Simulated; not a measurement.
**I(V) of Al(100) / 1 layer LiF / Al(100)**

How does Al(100) / 1 layer LiF / Al(100) conduct as the bias rises, and where does the voltage fall?

Method: plane-wave DFT, PBE+D3(BJ), PAW files; relaxation of a short slab with its lowest layers held, in the first sound run; inputs show where later runs differ.

**1. Starting point**

The cell holds 10 atoms: 8 Al, 1 F and 1 Li. Cell: a = 2.862 Å, b = 2.862 Å, c = 32.944 Å, α = 90.0°, β = 90.0°, γ = 90.0°. It derives from LiF and Al. Vacuum lies along c.

**2. Relaxing the junction's middle**

The distances at the junction aren't known in advance. A short slab of four layers a side finds them cheaply; its lowest layers are held. D3(BJ) dispersion is added in case the barrier binds weakly; it also acts between the metal's atoms, where it tends to overbind.

File input.yaml:

```yaml
crystal:
  lattice:
    - [2.862347037, 0.0, 0.0]
    - [0.0, 2.862347037, 0.0]
    - [0.0, 0.0, 32.94391]
  atoms:
    - { symbol: Al, position: [0.5, 0.5, 0.1821277438] }
    - { symbol: Al, position: [0.0, 0.0, 0.2435650474] }
    - { symbol: Al, position: [0.5, 0.5, 0.305002351] }
    - { symbol: Al, position: [0.0, 0.0, 0.3664396546] }
    - { symbol: F, position: [0.0, 0.0, 0.4544680641] }
    - { symbol: Li, position: [0.5, 0.5, 0.4544680641] }
    - { symbol: Al, position: [0.0, 0.0, 0.5424964736] }
    - { symbol: Al, position: [0.5, 0.5, 0.6039337771] }
    - { symbol: Al, position: [0.0, 0.0, 0.6653710807] }
    - { symbol: Al, position: [0.5, 0.5, 0.7268083843] }
kpoints:
  mp_grid: { grid: [9, 9, 1] }
hamiltonian:
  xc: pbe
  dispersion: d3bj
scf:
  occupations: { method: fermi_dirac, width: 0.1 }
relax:
  f_tol: 0.03
  max_steps: 80
  constraints: [{ sites: [0, 1] }]
output:
  write_potential: true
  write_density: true
  volumetric_format: npy
```

Command:

```sh
dft run input.yaml --threads 8 --pin off --max-ram 14336MiB --backend cpu --events-out ev --progress --plain --runs-dir out
```

Numbers of over 12 decimals in the logs are rounded to 6 here.

Output:

```text
Warning: crystal.symmetry: narrowed to the stabiliser of the relax constraints — unitary ops 16 → 8; lowered at sites 0, 1, 8, 9 (the operations that carried what is held of a site onto what its image site leaves free; the constrained walk keeps no symmetry that its constraints do not admit)
Engine: dft, aarch64-unknown-linux-gnu
Pseudopotentials: kind: paw
Pseudopotential: Al, paw, valence charge 3, recommended cutoff 420 eV (normal), Al.paw
Pseudopotential: F, paw, valence charge 7, recommended cutoff 420 eV (normal), F.paw
Pseudopotential: Li, paw, valence charge 3, recommended cutoff 420 eV (normal), Li.paw
Functional definition: PBE
  parameter kappa = 0.804
  parameter beta = 0.066725
  exchange = pbe_x(kappa = kappa, mu = beta*pi^2/3)
  correlation = pbe_c(beta = beta)
Crystal: 10 atoms, lattice volume = 269.910 Å³
Basis set: ecut = 420 eV, 5283 PW (Γ), exchange–correlation on 40×40×450 points (8 copies of the dense FFT grid, shifted against one another)
Bands: 27, of which v1, the nominal top of the filled ones, is band 17 counted from 1 (16 counted from 0)
Symmetry: 8 space group operations
k-points: 15 of 81
Non-local potential: Al, projectors of the file, l = 0: 2, l = 1: 2, l = 2: 1
Non-local potential: F, projectors of the file, l = 0: 2, l = 1: 2, l = 2: 1
Non-local potential: Li, projectors of the file, l = 0: 3, l = 1: 2, l = 2: 1
PAW form: soft (Blöchl's): semilocal exchange-correlation on the pseudo side does not see the compensation charge
PAW one-centre angular grid: Al, 110 points (default); XC on 64 Gauss nodes
PAW one-centre angular grid: F, 110 points (default); XC on 64 Gauss nodes
PAW one-centre angular grid: Li, 110 points (default); XC on 64 Gauss nodes
Initial density: superposition of atomic densities (neutral atoms: chi_scale 0, normalization atom), corrected by the library's trained network
Initial wavefunctions: pseudopotential atomic-orbital guess
Functional: x = pbe(κ = 0.804, μ = 0.219515), c = pbe(β = 0.066725)
SCF iter   1: F=—  HF=-5316.350882 eV  |F-HF|=—  |Δ(HF+E_count)|=         —  Δρ=1.58e-3  dr2=1.54e-1  ethr=1.77e-3  ⟨swp⟩=9.7  Hψ=2560  notcnv=0  defer=1
preconditioner: auto → LDOS  [metal: Δε(μ)=0.039 eV  Ē_g=6.968 eV  σ=0.100 eV  W_gap=0.10  n_scr=20 (ndim 8)  ℏωp=12.4 eV  f_vac=0.321  D(μ)=5.68/eV (n_scr^D=20)  β→1.0]
SCF iter   2: F=—  HF=-5316.347322 eV  |F-HF|=—  |Δ(HF+E_count)|=   3.56e-3  Δρ=4.96e-4  dr2=6.73e-3  ethr=4.53e-4  ⟨swp⟩=1.5  Hψ=548  notcnv=0  defer=9
SCF iter   3: F=—  HF=-5316.347868 eV  |F-HF|=—  |Δ(HF+E_count)|=   5.45e-4  Δρ=2.34e-4  dr2=2.14e-4  ethr=1.98e-5  ⟨swp⟩=1.7  Hψ=479  notcnv=0  defer=9
SCF iter   4: F=—  HF=-5316.347871 eV  |F-HF|=—  |Δ(HF+E_count)|=   3.24e-6  Δρ=7.22e-5  dr2=2.75e-5  ethr=6.29e-7  ⟨swp⟩=2.1  Hψ=657  notcnv=0  defer=9
iter 5 did not close the SCF: its close was put off for the readings that it lacked (scf_convergence_deferred on its scf_iter line)
SCF iter   5: F=-5316.347867 eV  HF=-5316.347869 eV  |F-HF|=2.29e-6  |Δ(HF+E_count)|=   1.63e-6  Δρ=3.33e-5  dr2=3.23e-6  ethr=8.08e-8  ⟨swp⟩=2.1  Hψ=557  notcnv=0  defer=9
SCF iter   6: F=-5316.347869 eV  HF=-5316.347869 eV  |F-HF|=9.71e-8  |Δ(HF+E_count)|=   4.35e-8  Δρ=7.34e-6  dr2=2.19e-7  ethr=9.51e-9  ⟨swp⟩=9.7  Hψ=2999  notcnv=0
SCF 1 converged in 6 iterations: F = -5316.347869 eV  dr2 = 2.19e-7
  greatest PAW one-centre occupation: 1.000 electrons in one spin orbital (limit 2), on the Li atom at site 5 (counted from 0), in its partial waves of l = 0
relax step   1: F+E_penalty+E_count = -5316.34786928 eV  Δ(F+E_penalty+E_count) = +0.000e0 eV  max|allowed force component| = 6.045e-2 eV/Å  Δτ_max = 0.0000 Å  (6 SCF iters, dr2 threshold 2.25e-5 eV, accepted)
Initial density: handed on by an earlier stage of this run
Initial wavefunctions: those handed on with the density
iter 1 solved again at ethr=2.72e-4 eV; its pass at ethr=3.10e-3 eV (dr2=9.24e-2 eV) is discarded
SCF iter   1: F=—  HF=-5316.366418 eV  |F-HF|=—  |Δ(HF+E_count)|=         —  Δρ=1.85e-3  dr2=8.54e-2  ethr=2.72e-4  ⟨swp⟩=1.1  Hψ=1640  notcnv=0  defer=18
preconditioner: auto → LDOS  [metal: Δε(μ)=0.009 eV  Ē_g=6.916 eV  σ=0.100 eV  W_gap=0.02  n_scr=20 (ndim 8)  ℏωp=12.4 eV  f_vac=0.320  D(μ)=5.39/eV (n_scr^D=18)  β→1.0]
SCF iter   2: F=—  HF=-5316.358302 eV  |F-HF|=—  |Δ(HF+E_count)|=   8.12e-3  Δρ=7.22e-4  dr2=8.77e-3  ethr=2.51e-4  ⟨swp⟩=1.5  Hψ=436  notcnv=0  defer=18
SCF iter   3: F=—  HF=-5316.357792 eV  |F-HF|=—  |Δ(HF+E_count)|=   5.10e-4  Δρ=5.54e-4  dr2=1.30e-3  ethr=2.58e-5  ⟨swp⟩=2.1  Hψ=598  notcnv=0  defer=18
SCF iter   4: F=—  HF=-5316.357657 eV  |F-HF|=—  |Δ(HF+E_count)|=   1.35e-4  Δρ=1.94e-4  dr2=6.76e-5  ethr=3.83e-6  ⟨swp⟩=2.1  Hψ=588  notcnv=0  defer=18
SCF iter   5: F=—  HF=-5316.357991 eV  |F-HF|=—  |Δ(HF+E_count)|=   3.33e-4  Δρ=1.90e-5  dr2=3.21e-6  ethr=1.99e-7  ⟨swp⟩=2.2  Hψ=652  notcnv=0  defer=17
SCF iter   6: F=—  HF=-5316.357991 eV  |F-HF|=—  |Δ(HF+E_count)|=   3.47e-7  Δρ=6.24e-6  dr2=3.90e-7  ethr=9.43e-9  ⟨swp⟩=2.5  Hψ=617  notcnv=0  defer=17
SCF iter   7: F=-5316.357991 eV  HF=-5316.357991 eV  |F-HF|=1.76e-8  |Δ(HF+E_count)|=   1.08e-7  Δρ=1.58e-6  dr2=2.85e-8  ethr=2.94e-10  ⟨swp⟩=9.9  Hψ=2628  notcnv=0
SCF 2 converged in 7 iterations: F = -5316.357991 eV  dr2 = 2.85e-8
relax step   2: F+E_penalty+E_count = -5316.35799116 eV  Δ(F+E_penalty+E_count) = -1.012e-2 eV  max|allowed force component| = 3.694e-2 eV/Å  Δτ_max = 0.0875 Å  (7 SCF iters, accepted)
SCF iter   1: F=—  HF=-5316.370400 eV  |F-HF|=—  |Δ(HF+E_count)|=         —  Δρ=1.88e-3  dr2=2.20e-1  ethr=2.10e-3  ⟨swp⟩=3.9  Hψ=1152  notcnv=0  defer=21
preconditioner: auto → LDOS  [metal: Δε(μ)=0.032 eV  Ē_g=6.921 eV  σ=0.100 eV  W_gap=0.08  n_scr=20 (ndim 8)  ℏωp=12.4 eV  f_vac=0.319  D(μ)=4.68/eV (n_scr^D=18)  β→1.0]
SCF iter   2: F=—  HF=-5316.360920 eV  |F-HF|=—  |Δ(HF+E_count)|=   9.48e-3  Δρ=7.70e-4  dr2=1.40e-2  ethr=6.47e-4  ⟨swp⟩=1.3  Hψ=542  notcnv=0  defer=20
SCF iter   3: F=—  HF=-5316.360332 eV  |F-HF|=—  |Δ(HF+E_count)|=   5.87e-4  Δρ=3.54e-4  dr2=1.20e-3  ethr=4.12e-5  ⟨swp⟩=2.3  Hψ=569  notcnv=0  defer=20
SCF iter   4: F=—  HF=-5316.360252 eV  |F-HF|=—  |Δ(HF+E_count)|=   8.03e-5  Δρ=1.90e-4  dr2=7.43e-5  ethr=3.52e-6  ⟨swp⟩=2.1  Hψ=543  notcnv=0  defer=20
SCF iter   5: F=—  HF=-5316.360690 eV  |F-HF|=—  |Δ(HF+E_count)|=   4.38e-4  Δρ=2.56e-5  dr2=2.69e-6  ethr=2.18e-7  ⟨swp⟩=2.0  Hψ=633  notcnv=0  defer=20
SCF iter   6: F=—  HF=-5316.360690 eV  |F-HF|=—  |Δ(HF+E_count)|=   2.20e-7  Δρ=5.45e-6  dr2=3.09e-7  ethr=7.92e-9  ⟨swp⟩=2.5  Hψ=610  notcnv=0  defer=20
SCF iter   7: F=-5316.360690 eV  HF=-5316.360690 eV  |F-HF|=1.20e-8  |Δ(HF+E_count)|=   1.22e-7  Δρ=1.20e-6  dr2=2.30e-8  ethr=2.94e-10  ⟨swp⟩=9.9  Hψ=2592  notcnv=0
SCF 3 converged in 7 iterations: F = -5316.360690 eV  dr2 = 2.30e-8
relax step   3: F+E_penalty+E_count = -5316.36068993 eV  Δ(F+E_penalty+E_count) = -2.699e-3 eV  max|allowed force component| = 2.387e-2 eV/Å  Δτ_max = 0.0895 Å  (7 SCF iters, accepted)
NSCF: frozen V_eff on 15 k-points
the band table was solved once a step of the walk had ended and its energy, with any forces and stress, was formed, with the checks that follow a solve (3082 applications of the Hamiltonian). They found nothing against the state; the energy, forces and stress were not computed again (output.eigenvalues in the input reference)
WARN: The input density's exchange-correlation potential varies sharply where the density is thin. Do not read a vacuum level from v_tot or v_xc, or from such a field of the output density. On a cell that repeats whose density bears no net charge and no dipole along the vacuum's axis use v_es (v_loc + v_h of the components); under efield.dipole_correction with no amplitude use v_es + v_field, which holds any external [...]
SCF converged after 7 iterations
Free energy (F): -5316.360690 eV
Harris-Foulkes:  -5316.360690 eV  (|F-HF|=1.20e-8)
Internal energy: -5316.209154 eV  (E = F + TS)
E sigma→0 (E₀):  -5316.284922 eV
Entropy (-TS):   -0.151535 eV (-15.154 meV/atom)
Fermi energy:    2.394074 eV
--- Per-component energies (eV) ---
  E_band       = -188.286237
  E_kinetic    = 399.363295
  E_local      = -14932.028431  (includes V_loc(G=0)·N_el)
  E_nonlocal   = 123.756969
  E_hartree    = 7334.270498
  E_xc         = -402.983216
  E_vxc        = -340.458123  (∫ρ·V_xc dr)
  E_paw        = -3959.495216  (= ΣΔE_a)
  E_vpaw       = -107.447492  (= ΣTr[D̂ρ^β])
  E_aug_tail   = 0.002119  (compensation charges beyond the density's cutoff)
  E_ewald      = 6123.294769
  E_disp       = -2.389943  (pairwise vdW)
  E_smearing   = -0.151535  (= −TS)
  E_closure    = -0.000000  (closes the sum)
  Σ components = -5316.360690   (vs F -5316.360690, Δ=0.00e0)
--- Forces (eV/Å), atoms counted from 1 ---
  atom   1  Al    -0.00000000    -0.00000000    -0.10225160
  atom   2  Al     0.00000000     0.00000000     0.09899031
  atom   3  Al     0.00000000    -0.00000000     0.01598646
  atom   4  Al    -0.00000000     0.00000000    -0.02387034
  atom   5  F     -0.00000000     0.00000000    -0.00018590
  atom   6  Li    -0.00000000     0.00000000    -0.00075032
  atom   7  Al     0.00000000     0.00000000     0.02255880
  atom   8  Al    -0.00000000    -0.00000000    -0.00844538
  atom   9  Al     0.00000000    -0.00000000     0.02135614
  atom  10  Al    -0.00000000     0.00000000    -0.02337916
  max |Σ_I F_I| component: 9.00e-6 eV/Å
--- Band table (eV; the first three rows and the last of 15) ---
  k-point 0: bands = [... 13 lower, 0.2617, 0.7210, 3.6879, 4.0820, 6.0403, 6.3592, 7.0194, 7.8777, ... 6 higher]
  k-point 1: bands = [... 13 lower, 0.4777, 0.9007, 3.8932, 4.2609, 5.3756, 5.4442, 6.2407, 6.5007, ... 6 higher]
  k-point 2: bands = [... 13 lower, 1.1071, 1.4427, 2.3491, 2.4237, 3.5588, 3.6162, 4.5372, 4.8614, ... 6 higher]
  k-point 14: bands = [... 13 lower, 1.4661, 1.5358, 2.0145, 2.0184, 2.6560, 2.7252, 2.9216, 2.9732, ... 6 higher]
--- Relaxed structure (3 steps of the walk, 3 accepted, 0 SCFs on fresh bases) ---
  F+E_penalty+E_count = -5316.36068993 eV   max|allowed force component| = 2.387e-2 eV/Å
  atoms:
    - { symbol: Al, position: [0.5, 0.5, 0.182128] }
    - { symbol: Al, position: [0.0, 0.0, 0.243565] }
    - { symbol: Al, position: [0.5, 0.5, 0.307196] }
    - { symbol: Al, position: [7.50754639195095e-18, 0.0, 0.369797] }
    - { symbol: F, position: [-1.9212347892061626e-18, 0, 0.453609] }
    - { symbol: Li, position: [0.5, 0.5, 0.453591] }
    - { symbol: Al, position: [-1.2013246037194426e-17, 0.0, 0.537124] }
    - { symbol: Al, position: [0.5, 0.5, 0.600080] }
    - { symbol: Al, position: [-1.992505179144962e-18, 0, 0.664480] }
    - { symbol: Al, position: [0.5, 0.5, 0.727554] }
```

Elapsed: 8.8 s, on 8 threads of Arm Neoverse N1, shared host; peak memory 0.69 GiB.

The steps of the relaxation:

| step | energy less that of the first step (eV) | largest force component (eV/Å) |
| --- | --- | --- |
| 1 | 0.0000 | 0.0605 |
| 2 | -0.0101 | 0.0369 |
| 3 | -0.0128 | 0.0239 |

The atoms that moved most (Å):

| atom | dx | dy | dz | length |
| --- | --- | --- | --- | --- |
| Al7 | 0.000 | 0.000 | -0.177 | 0.177 |
| Al8 | 0.000 | 0.000 | -0.127 | 0.127 |
| Al4 | 0.000 | 0.000 | 0.111 | 0.111 |
| Al3 | 0.000 | 0.000 | 0.072 | 0.072 |
| Al9 | 0.000 | 0.000 | -0.029 | 0.029 |
| Li6 | 0.000 | 0.000 | -0.029 | 0.029 |
| F5 | 0.000 | 0.000 | -0.028 | 0.028 |
| Al10 | 0.000 | 0.000 | 0.025 | 0.025 |

The relaxed structure:

```cif
data_structure
_symmetry_space_group_name_H-M 'P 1'
_symmetry_Int_Tables_number 1
_cell_length_a 2.8623
_cell_length_b 2.8623
_cell_length_c 32.9439
_cell_angle_alpha 90.000
_cell_angle_beta 90.000
_cell_angle_gamma 90.000
_cell_volume 269.91
loop_
_atom_site_label
_atom_site_type_symbol
_atom_site_fract_x
_atom_site_fract_y
_atom_site_fract_z
_atom_site_occupancy
Al1 Al 0.50000 0.50000 0.18213 1
Al2 Al 0.00000 0.00000 0.24357 1
Al3 Al 0.50000 0.50000 0.30720 1
Al4 Al 0.00000 0.00000 0.36980 1
F5 F 0.00000 0.00000 0.45361 1
Li6 Li 0.50000 0.50000 0.45359 1
Al7 Al 0.00000 0.00000 0.53712 1
Al8 Al 0.50000 0.50000 0.60008 1
Al9 Al 0.00000 0.00000 0.66448 1
Al10 Al 0.50000 0.50000 0.72755 1
```

Numbers from this step:

```yaml
free_energy: -5316.3607 eV
energy_at_zero_smearing: -5316.2849 eV
fermi_energy: 2.394 eV
```

The largest force component on a free atom ends at 0.024 eV/Å, under the tolerance of 0.03, after 3 steps.

[end of part 1 of 2]

[Logs are printed without paths, hosts, clocks, repeated set-up lines and the standing remarks that a program may print on its own settings, such as how far it seeks lower states.]

[Hosts, paths, dates, database ids (printed as entryN), source tags and the programs' standing remarks are cut or masked in the printed files.]
